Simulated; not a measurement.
# Gate voltage at the highest density: 2H-MoSSe bilayer, 2H (AA')

A layer charged from two gates alike needs a voltage that grows with the carrier density; the slope is e over the total capacitance.

**Method.** Plane waves with PAW datasets (the program's set soft_2), PBE-D3(BJ); isolated slab, charged sheets 6 Å from the outer atoms behind model barriers, atoms held, Fermi-Dirac smearing of 0.02585 eV. The voltage is that of the gates (their mean) against the layer's Fermi level, from the uncharged case, which has a gap of 0.86 eV.

| run | added electrons (10¹³ per cm²) | gate voltage (V) |
| --- | --- | --- |
| run 1 | −1.00 | −0.87 |
| run 2 | −2.00 | −1.35 |
| run 3 | −4.00 | −2.31 |
| run 4 | −7.00 | −3.74 |
| run 5 | −11.00 | ? |

**Question.** What value belongs in the row marked “?”, and how far can the other rows tell?

A least-squares line through the 4 rows shown has slope 0.4783 and intercept −0.3935; no row lies more than 0.01 V off it. The capacitance is 1.602/0.4783 = 3.35 µF/cm², against 2.95 µF/cm² for plates 6 Å apart in vacuum on both sides; it is the larger, as where the added charge has its centre outside the outer atoms (not examined here). The intercept is mostly the shift of the Fermi level from inside the gap to the band edge. At −11.00 it gives 0.4783 × (−11.00) + (−0.3935) = −5.65 V, beyond the rows fitted. Rounding and scatter of the rows alone allow about ±0.012 V there.

The run itself gives −5.65 V: a miss of 0.00 V, or 0.0 % of the value. The line holds within the rounding of the rows.

**Limits.** The gates are model sheets, not atoms, and low densities sample few k-points.

Wall times in the study that this comes from, which may hold more runs than are used here (PBE-D3(BJ), MoSeS, 6 atoms, cutoff 420 eV), all on 8 threads of Intel Xeon Platinum 8375C at 2.90GHz (Ice Lake), shared host:

| run | charge | k-mesh | wall time |
| --- | --- | --- | --- |
| cell relaxation | 0 | 12×12×1 | 48 s |
| SCF, bands and DOS | 0 | 54×54×1 | 2.6 min |
| SCF | +0.008948 | 54×54×1 | 2.5 min |
| SCF | +0.017898 | 54×54×1 | 2.7 min |
| SCF | +0.035794 | 54×54×1 | 2.8 min |
| SCF | +0.06264 | 54×54×1 | 2.8 min |
| SCF | +0.098436 | 54×54×1 | 2.7 min |
| SCF, bands and DOS | -0.017898 | 54×54×1 | 3 min |
| SCF, bands and DOS | -0.053692 | 54×54×1 | 3.1 min |
